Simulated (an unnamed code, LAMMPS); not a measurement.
# An extra electron or hole in Ga2O3 with crystalline order left by the classical run (95 atoms), part 2 of 4

Aim: add and remove one electron in Ga2O3 with crystalline order left by the classical run (95 atoms), with atoms held and relaxed, and read trapping energy and localisation.

unnamed code; Kohn-Sham DFT, r2SCAN, PAW (set soft_1), plane waves.

The cell: 38 Ga and 57 O. The quench rate of 50 K/ps far exceeds what a furnace or splat quench reaches. The starting topology of bonds comes from the classical model. Sampling is at Γ alone, for a cell whose shortest periodic width is 10 Å.

So far. Step 2 (Single point at the start): The r.m.s. force at the start is 0.38 eV/Å. Step 3 (Relaxation): The relaxation converged after 17 steps, 6.40 eV below its start, with a largest force component of 0.048 eV/Å.

**4. Single point at the relaxed geometry**

The electronic structure is read at the final geometry, in a run of its own.

File input.yaml:

```yaml
crystal:
  lattice:
    - [10.07704, 0.0, 0.0]
    - [0.0, 10.07704, 0.0]
    - [0.0, 0.0, 10.07704]
  atoms:
    - { symbol: Ga, position: [0.27599, 0.89798, 0.36153] }
    - { symbol: Ga, position: [0.08753, 0.32404, 0.90033] }
    - { symbol: Ga, position: [0.76473, 0.58799, 0.47385] }
    - { symbol: Ga, position: [0.35769, 0.61693, 0.19898] }
    - { symbol: Ga, position: [0.82601, 0.59042, 0.80935] }
    - { symbol: Ga, position: [0.29813, 0.3023, 0.68337] }
    [... 83 atom lines left out ...]
    - { symbol: O, position: [0.60587, 0.9796, 0.28317] }
    - { symbol: O, position: [0.08069, 0.96951, 0.13495] }
    - { symbol: O, position: [0.29622, 0.88473, 0.97825] }
    - { symbol: O, position: [0.5908, 0.81283, 0.03806] }
    - { symbol: O, position: [0.48724, 0.26393, 0.29508] }
    - { symbol: O, position: [0.00841, 0.43658, 0.03402] }
kpoints:
  mp_grid: { grid: [1, 1, 1] }
hamiltonian:
  xc: r2scan
  pseudopotentials: { kind: paw, paw: { folder: soft_1 } }
scf:
  occupations: { method: fixed }
output:
  forces: true
  stress: true
  populations: true
  dos:
    method: { smearing: { sigma: 0.08 } }
    de: 0.1
    projected: { site_lists: { Ga: [Ga], O: [O] } }
  eigenvalues: true
  write_density: true
  write_potential: true
  volumetric_format: npy
  elf: true
```

Command:

```bash
$ dft run input.yaml --threads 8 --pin off --max-ram 15872MiB --backend cpu --events-out ev --progress --plain --runs-dir out
```

Numbers of over 12 decimals in the logs are rounded to 6 here.

The log of the run:

```text
[...]
Crystal: 95 atoms, lattice volume = 1023.291 Å³
Basis set: ecut = 500 eV, 25821 PW (Γ), exchange–correlation on 300×300×300 points (64 copies of the dense FFT grid, shifted against one another)
Bands: 513, of which v1, the nominal top of the filled ones, is band 418 counted from 1 (417 counted from 0)
Symmetry: 1 space group operations
[...]
k-points: 1
[...]
SCF iter   1: F=—  HF=-176495.089096 eV  |F-HF|=—  |Δ(HF+E_count)|=         —  Δρ=1.29e-1  dr2=8.33e1  dr2_τ=6.00e0  ethr=3.10e-3  ⟨swp⟩=4.0  Hψ=1431  notcnv=0  defer=88
[...]
SCF iter  12: F=-176474.887008 eV  HF=-176474.887008 eV  |F-HF|=9.40e-9  |Δ(HF+E_count)|=   6.26e-8  Δρ=1.66e-6  dr2=3.46e-8  dr2_τ=1.17e-9  ethr=1.20e-11  ⟨swp⟩=16.0  Hψ=3766  notcnv=0
SCF 1 converged in 12 iterations: F = -176474.887008 eV  dr2 = 3.46e-8
[...]
SCF converged after 12 iterations
Free energy (F): -176474.887008 eV
[...]
Internal energy: -176474.887008 eV  (E = F + TS)
E sigma→0 (E₀):  -176474.887008 eV
Fermi energy:    8.025264 eV
[...]
--- Forces (eV/Å), atoms counted from 1 ---
  atom   1  Ga    -0.00065025    -0.00510660    -0.01515478
  atom   2  Ga     0.01256287     0.00860961     0.01377304
  atom   3  Ga     0.00304639    -0.00766989    -0.00914102
  atom   4  Ga     0.00156338     0.01058633     0.00165083
  atom   5  Ga     0.01064751    -0.00446644    -0.00669308
  atom   6  Ga     0.00097619    -0.00035555     0.01379898
  atom   7  Ga    -0.00205575    -0.00339209     0.00758206
  atom   8  Ga     0.00619600     0.00842999     0.01660875
  atom   9  Ga    -0.01202736    -0.00631188    -0.00382774
  atom  10  Ga    -0.01684824    -0.02215478    -0.01237864
  atom  11  Ga    -0.00405845     0.00117006    -0.00104294
  atom  12  Ga    -0.01426298    -0.01745608    -0.01775975
  atom  13  Ga     0.01000847    -0.00571716    -0.00273176
  atom  14  Ga    -0.00382577    -0.00809395    -0.00537006
[...]
atom  94  O     -0.00374406    -0.00034290    -0.00554339
  atom  95  O     -0.00778444     0.00568773     0.00818321
  max |Σ_I F_I| component: 6.40e-5 eV/Å
--- Stress (GPa, compression-positive) ---
       -3.041997       0.922815       1.676640
        0.922820      -5.812453       0.788008
        1.676642       0.788001       0.284048
  P = ⅓ Tr σ = -2.8568 GPa (-28.568 kbar)
--- Band table (eV) ---
[...]
--- Löwdin populations: 95 sites ---
  site symbol       q [e]
     0     Ga     11.8587
     1     Ga     11.8579
     2     Ga     11.8421
[...]
94      O      6.7240
  spilling = 0.002806 (of n_electrons = 836.000000)
```

The job ended after 41 s (8 threads of Intel Xeon Platinum 8259CL at 2.50GHz (Skylake/Cascade Lake), shared host; peak memory 3.3 GiB; 4.9 min of CPU time).

The run gave:

* free energy: -176474.8870 eV
* free energy per atom: -1857.6304 eV/atom
* SCF cycles: 12
* pressure: -2.857 GPa
* r.m.s. force component: 0.00844 eV/Å
* longest force: 0.05316 eV/Å
* Fermi energy: 8.025 eV
* gap (highest filled to lowest empty level): 1.869 eV
* spilling of the projection: 0.002806

Löwdin charges by element and coordination (they lack the spilled electrons, 0.025 e an atom on average):

```csv
element,coordination,atoms,mean charge (e),spread,least,most
Ga,all,38,1.14,0.0162,1.11,1.17
Ga,4,11,1.15,0.0154,1.12,1.17
Ga,5,19,1.14,0.0165,1.11,1.16
Ga,6,8,1.13,0.0061,1.12,1.14
O,all,57,-0.717,0.0137,-0.748,-0.682
O,3,42,-0.721,0.0113,-0.748,-0.700
O,4,14,-0.706,0.0134,-0.732,-0.682
O,5,1,-0.740,0,-0.740,-0.740
```

Density of states as counts of states in windows of 1 eV (from the Fermi level), total and the larger projections:

```csv
from (eV),to (eV),total,O p,Ga p,Ga d
-18,-15,0.0,0.0,0.0,0.0
-15,-14,69.5,1.3,0.1,67.8
-14,-13,284.4,3.2,1.4,275.0
-13,-12,26.1,0.3,0.3,22.9
-12,-8,0.0,0.0,0.0,0.0
-8,-7,17.0,10.8,0.8,0.3
-7,-6,30.1,19.4,1.9,0.5
-6,-5,34.5,24.0,4.5,0.5
-5,-4,43.7,32.9,6.6,0.6
-4,-3,53.2,43.7,6.7,0.8
-3,-2,61.6,54.5,4.5,0.9
-2,-1,73.8,69.8,1.6,1.0
-1,0,27.2,26.4,0.2,0.2
0,1,0.9,0.8,0.0,0.0
1,2,2.0,0.1,0.1,0.0
2,4,0.0,0.0,0.0,0.0
4,5,11.9,3.0,2.5,0.0
```

The curve was stored every 0.100 eV, coarse against its broadening of 0.08 eV, so these counts are rough.

With fixed occupations the program's Fermi level is the highest filled level; weight inside the gap is the broadening of levels at its edges.

Between -21 and -18 eV lie 114 more states.

The levels nearest the highest filled one (over half full), pooled over k-points and spins:

```csv
level less the highest filled one (eV),occupation
-0.703,2
-0.648,2
-0.583,2
-0.484,2
-0.371,2
0,2
1.87,0
4.34,0
4.50,0
4.53,0
4.65,0
4.80,0
```

Electrostatic potential energy in the ab plane at fractional z = 0.491, with atoms of Ga and O within 0.2 Å of it. With pseudopotentials it is smooth inside the atoms' cores, unlike the true potential.

Ten even steps from '0' (-24 eV) to '9' (29 eV), each cell a mean:
```
7766666665000366666554445667
7777666665100354445566666677
7777766656534545545666666777
7777765556666545644666667777
6666630146666644445666677777
6555500036666555556666667776
4565420156665335666666666666
4899555666665446666544456655
5999556666554456665468745665
4576456666458645665489955666
6545566665499964665479855666
6664466665489954424545433566
6664356666545545102665400056
6665556666655566324666500046
6666545666666666666677631356
6666555666666666666677766666
5466666556666666666777776666
0036664003666666677777776665
1036662001544556677777666665
5455565213445445677766666666
6544456665456446676654445666
6444456666544456666547984566
6544566666655566666559995566
6665566666412566666547984566
```
Columns run along a (10.1 Å; values clipped at the 3rd and 97th percentile), rows up along b (10.1 Å). Atoms in or near the plane, at fractional coordinates: Ga at (0.76, 0.59), Ga at (0.44, 0.54), Ga at (0.80, 0.05), Ga at (0.08, 0.65), O at (0.87, 0.44), O at (0.28, 0.23), O at (0.23, 0.76), O at (0.41, 0.96).

Valence density in the ab plane at fractional z = 0.491, with atoms of Ga and O within 0.2 Å of it. It is the smooth field of the valence electrons, not physical close to the nuclei.

Ten steps, logarithmic in the rise over the least value, from '_' (0 e/Å³) to '@' (38 e/Å³), each cell a mean:
```
____........______::==**++--..____..::::........________
__________________::==++++--......::::::..______________
__________________..::--::....::--::....________________
__________..::::..____........----::..__________________
________..--++==::..______......::..____________________
______..::==**++--..____..::::....______________________
..::--::::==++==::..____::----::..______________....::..
::**%%##::::::::..______::::::..________..........::::::
::##@@##--..__________....::....______..--++==::........
..--==--..__________..--++==::________::**@@##--..______
__....::....________::**@@%%--..........==##**::..______
____..::--::________..++%%##--::----::....::::----::..__
____..----::..________::--::..::====--::__..::==++++::..
____..::::....________________..----::..____::++**++--..
______......____________________......______..--==--::..
....__________________________________________........__
::::::..____..::::..__________________________________..
====--..__..--++++--..______________________________..::
====--..__..--++**==::............____________________::
::::::..__..::====--::::::::::::::..__________________..
__........__..........::--::......________..::..________
__....::..__________....::....__________..==##++::______
____..::::..________........____________::##@@%%--..____
____..::::..______..--==--::________....::==##++::______
```
Columns run along a (10.1 Å), rows up along b (10.1 Å). Atoms in or near the plane, at fractional coordinates: Ga at (0.76, 0.59), Ga at (0.44, 0.54), Ga at (0.80, 0.05), Ga at (0.08, 0.65), O at (0.87, 0.44), O at (0.28, 0.23), O at (0.23, 0.76), O at (0.41, 0.96).

The highest filled and lowest empty levels differ by 1.87 eV (at Γ alone); a semilocal functional tends to put such gaps too low. In a disordered cell it changes from sample to sample, and tail or defect levels can set it. Mean Löwdin charges: Ga +1.14, O -0.72 e.

**5. An extra electron, atoms held**

The electron count changes by one with the atoms held: a vertical process, on a uniform background, with spin and a narrow Fermi–Dirac smearing. Its energy against the neutral cell hangs on the program's zero of potential.

File input.yaml:

```yaml
crystal:
  lattice:
    - [10.07704, 0.0, 0.0]
    - [0.0, 10.07704, 0.0]
    - [0.0, 0.0, 10.07704]
  atoms:
    [... the 95 atom lines of step 4 ...]
total_charge: -1
kpoints:
  mp_grid: { grid: [1, 1, 1] }
hamiltonian:
  xc: r2scan
  pseudopotentials: { kind: paw, paw: { folder: soft_1 } }
scf:
  occupations: { method: fermi_dirac, width: 0.01 }
  lower_state_search: "off"
output:
  forces: true
  stress: true
  populations: intrinsic
  dos:
    method: { smearing: { sigma: 0.08 } }
    de: 0.1
    projected: { site_lists: { Ga: [Ga], O: [O] } }
  eigenvalues: true
  write_density: true
  write_potential: true
  volumetric_format: npy
magnetization:
  spin_polarized: true
  initial_magnetization: 1
```

The log of the run:

```text
[...]
Crystal: 95 atoms, lattice volume = 1023.291 Å³
Basis set: ecut = 500 eV, 25821 PW (Γ), exchange–correlation on 300×300×300 points (64 copies of the dense FFT grid, shifted against one another)
Bands: 514, of which v1, the nominal top of the filled ones, is band 419 counted from 1 (418 counted from 0)
Symmetry: 1 space group operations
[...]
k-points: 1
[...]
Starting moments: Σ|m| = 1 μB on 95 of 95 sites
[...]
SCF iter   1: F=-176447.475865 eV  HF=-176481.961586 eV  |F-HF|=3.45e1  |Δ(HF+E_count)|=         —  Δρ=6.32e-2 (↑6.07e-2 ↓6.32e-2)  dr2=7.66e1  dr2_τ=1.48e0  dr2_m=1.70e-2  M=1.000 μB ∫|m|=1.094 μB  β_m=1.00  ethr=3.10e-3  ⟨swp⟩=5.0  Hψ=3216  notcnv=0  defer=84
[...]
spin=Collinear: Resta preconditioning applied to the charge; magnetization (m = ρ↑ − ρ↓) channel mixes plain (no charge-response kernel on spin).
SCF iter   2: F=-176459.658551 eV  HF=-176471.627158 eV  |F-HF|=1.20e1  |Δ(HF+E_count)|=         —  Δρ=4.18e-2 (↑4.17e-2 ↓4.18e-2)  dr2=3.44e1  dr2_τ=1.26e-1  dr2_m=2.29e-4  M=0.820 μB ∫|m|=0.971 μB  β_m=0.30  ethr=3.10e-3  ⟨swp⟩=3.0  Hψ=2041  notcnv=0  defer=178
[...]
SCF iter   9: F=-176465.013366 eV  HF=-176465.012954 eV  |F-HF|=4.12e-4  |Δ(HF+E_count)|=   8.92e-4  Δρ=9.24e-5 (↑8.53e-5 ↓9.24e-5)  dr2=2.01e-4  dr2_τ=7.20e-6  dr2_m=1.58e-5  M=0.801 μB ∫|m|=0.965 μB  β_m=1.20  ethr=1.93e-7  ⟨swp⟩=2.0  Hψ=1693  notcnv=0  defer=178
[...]
spin-set hold released at iteration 9 (site moments contracting): the magnetisation degrees of freedom join the quasi-Newton model from the next iteration; the mixer history was flushed
SCF iter  10: F=-176465.013396 eV  HF=-176465.013143 eV  |F-HF|=2.53e-4  |Δ(HF+E_count)|=   1.89e-4  Δρ=6.30e-5 (↑6.11e-5 ↓6.30e-5)  dr2=1.34e-4  dr2_τ=9.67e-7  dr2_m=9.00e-7  M=0.809 μB ∫|m|=0.976 μB  β_m=1.20  ethr=2.40e-8  ⟨swp⟩=2.5  Hψ=1674  notcnv=0  defer=178  κ⁻¹=1.0e0(r=1)
[...]
SCF iter  17: F=-176465.011801 eV  HF=-176465.011801 eV  |F-HF|=3.98e-8  |Δ(HF+E_count)|=   2.65e-7  Δρ=5.43e-7 (↑5.43e-7 ↓5.30e-7)  dr2=7.31e-9  dr2_τ=1.16e-10  dr2_m=3.30e-10  M=0.826 μB ∫|m|=1.000 μB  ethr=7.51e-12  ⟨swp⟩=6.0  Hψ=5225  notcnv=0
SCF 1 converged in 17 iterations: F = -176465.011801 eV  dr2 = 7.31e-9
[...]
this state was not tested for a lower state beside it, because the mixer in use, unlike msr1, does not test its closes by its own steps (another_mixer; see scf.mixing.algorithm and scf.lower_state_search)
SCF converged after 17 iterations
Magnetization: 0.8257 μB (418.9129 up, 418.0871 down)
Absolute magnetization: 0.9030 μB (∫|ρ↑−ρ↓|, with the PAW one-centre terms)
[...]
Per-site moments (μB) at R_I (Å): [(0.00285663, 0.768032), (0.00464313, 0.790992), (0.00209204, 0.747903), (0.0034621, 0.761163), (0.00502515, 0.765825), [...]
Free energy (F): -176465.011801 eV
[...]
Internal energy: -176465.005884 eV  (E = F + TS)
E sigma→0 (E₀):  -176465.008843 eV
Entropy (-TS):   -0.005917 eV (-0.062 meV/atom)
Fermi energy:    9.886925 eV
[...]
--- Forces (eV/Å), atoms counted from 1 ---
  atom   1  Ga     0.00242167    -0.04230771    -0.06588069
  atom   2  Ga     0.05187100     0.03966010    -0.00679291
  atom   3  Ga    -0.04386596     0.00724897     0.03725090
  atom   4  Ga     0.00807888     0.02610908    -0.00182177
  atom   5  Ga     0.04238890     0.04557190     0.02186484
  atom   6  Ga     0.01486017    -0.01209435     0.07358958
  atom   7  Ga    -0.01192768    -0.03624545    -0.06376852
  atom   8  Ga    -0.01558045     0.04672201    -0.00772155
  atom   9  Ga    -0.01846078     0.05161548    -0.03722483
  atom  10  Ga    -0.01689117    -0.05664159     0.05817349
  atom  11  Ga    -0.00763154    -0.05264806    -0.07106570
  atom  12  Ga    -0.02949559    -0.05662840    -0.05026962
  atom  13  Ga     0.04838967    -0.02418813     0.06452451
  atom  14  Ga    -0.00049613    -0.04945580    -0.04781862
[...]
atom  94  O     -0.00523201    -0.00065299    -0.00953827
  atom  95  O     -0.00939034    -0.00347674     0.03587673
  max |Σ_I F_I| component: 6.71e-5 eV/Å
--- Stress (GPa, compression-positive) ---
       -2.209197       0.801536       1.611483
        0.801540      -4.889173       0.711579
        1.611485       0.711571       1.030499
  P = ⅓ Tr σ = -2.0226 GPa (-20.226 kbar)
--- Band table (eV) ---
[...]
--- intrinsic populations: 95 sites ---
  site symbol       q [e]    m [muB]
     0     Ga     11.8849     0.0156
     1     Ga     11.8856     0.0175
     2     Ga     11.8662     0.0131
[...]
94      O      6.7651     0.0037
  spilling = 0.000000 (of n_electrons = 837.000000)
```

Run time: 2.1 min. Hardware: 8 threads; peak memory 4.8 GiB.

The program notes that the stability of the SCF solution was not settled.

An extra electron, atoms held: the energy stands 9.88 eV above that of the reference, with a moment of 0.83 μB.

The levels nearest the highest filled one (over half full), pooled over k-points and spins:

```csv
level less the highest filled one (eV),occupation
-2.24,1
-1.88,1
-1.87,1
0,0.913
0.047,0.087
2.49,0
2.53,0
2.64,0
```

Spin density in the ab plane at fractional z = 0.491, with atoms of Ga and O within 0.2 Å of it.

Ten even steps from '0' (-1.19 × 1e-2 e/Å³) to '9' (0.90 × 1e-2 e/Å³), each cell a mean:
```
5555555555699655555556666555
5555555655688656655555665555
5555555555555566665555555555
5555555555555666666555555555
5555568655555566666555555555
5665579855555555565555555555
6666556655555555555566655555
6535655555655555555666665555
6524665556666655556666665555
6666665566776666556652466555
5655555566750366555665665555
5555555566763465565566555555
5555655566666655676555567655
5555556666666555665555578655
5555666666655555555555556555
5555666665555555556555555555
5555565555555555566555555555
6665555666556555555555555555
6655555676566655555555555555
5555555555566655555555665555
5666665555677665555666666555
6666665556667666555666566655
6666555555556666555665046655
5555555555566555555566566655
```
Columns run along a (10.1 Å), rows up along b (10.1 Å). Atoms in or near the plane, at fractional coordinates: Ga at (0.76, 0.59), Ga at (0.44, 0.54), Ga at (0.80, 0.05), Ga at (0.08, 0.65), O at (0.87, 0.44), O at (0.28, 0.23), O at (0.23, 0.76), O at (0.41, 0.96).

(Part 2 of 4 ends here.)

[Logs are printed without paths, hosts, clocks, repeated set-up lines and the standing remarks that a program may print on its own settings, such as how far it seeks lower states.]

[Hosts, paths, dates, database ids (printed as entryN), source tags and the programs' standing remarks are cut or masked in the printed files.]
